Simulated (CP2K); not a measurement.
Two runs for the C K edge of nitrobenzene. Run A: CP2K XAS_TDP, all-electron GAPW, PBEh(45%), aug-cc-pVDZ, TDA, no relativity. Run B differs in one setting.

First lines with a strength over 0.0015. A:

```csv
atom,energy (eV),states,"strength, one atom"
C4 (bonded to 2 C and N),282.11,1,0.0257
,284.16,1,0.0286
,286.06,1,0.0359
,286.68,1,0.0076
,287.88,1,0.0017
"C5 (bonded to 2 C and H), 2 alike",280.93,1,0.0479
,282.96,1,0.0053
,285.10,1,0.0087
,285.98,1,0.0049
,286.71,1,0.0032
"C6 (bonded to 2 C and H), 2 alike",281.45,1,0.0513
,284.65,1,0.0116
,284.78,1,0.0017
,285.80,1,0.0025
,286.42,1,0.0036
C7 (bonded to 2 C and H),280.96,1,0.0495
,284.56,1,0.0075
,284.69,1,0.0123
,285.99,1,0.0036
,286.51,1,0.0029
```

B:

```csv
atom,energy (eV),states,"strength, one atom"
C4 (bonded to 2 C and N),287.46,1,0.0252
,289.52,1,0.0281
,291.41,1,0.0352
,292.03,1,0.0075
,293.24,1,0.0017
"C5 (bonded to 2 C and H), 2 alike",286.66,1,0.0470
,288.69,1,0.0052
,290.83,1,0.0085
,291.71,1,0.0048
,292.44,1,0.0032
"C6 (bonded to 2 C and H), 2 alike",287.25,1,0.0503
,290.45,1,0.0114
,290.58,1,0.0016
,291.60,1,0.0024
,292.23,1,0.0036
C7 (bonded to 2 C and H),286.73,1,0.0485
,290.33,1,0.0074
,290.47,1,0.0120
,291.77,1,0.0035
,292.29,1,0.0028
```

**Question.** Which was it: the basis, the functional, scalar relativity switched on, GW2X switched on?

GW2X switched on. GW2X shifts an atom's lines together and keeps their spacings. Against PBEh(45%) in aug-cc-pVDZ, the leading lines move by +5.35 eV (C4, to 287.46), +5.73 eV (C5, to 286.66), +5.80 eV (C6, to 287.25) and +5.77 eV (C7, to 286.73).

Wall times in the study that this comes from, which may hold more runs than are used here (CP2K, C6H5NO2, 14 atoms), all on 4 threads of Intel Xeon 6975P-C (Granite Rapids), shared host:

| run | level | basis | runs | wall time |
| --- | --- | --- | --- | --- |
| relaxation | PBE | TZV2P-MOLOPT | 1 | 4.3 min |
| core-level spectrum | PBEh(45%), all-electron | aug-cc-pVDZ | 2 | 54 s to 2.1 min each |
| core-level spectrum | BHandHLYP, all-electron | aug-cc-pVDZ | 1 | 2.2 min |
| core-level spectrum | PBEh(45%), all-electron | aug-pc-1 | 1 | 2.2 min |

[Banner, clock and machine lines of the logs are left out without a mark of their own.]

[Logs are printed without paths, hosts, clocks, repeated set-up lines and the standing remarks that a program may print on its own settings, such as how far it seeks lower states.]

[Hosts, paths, dates, database ids (printed as entryN), source tags and the programs' standing remarks are cut or masked in the printed files.]
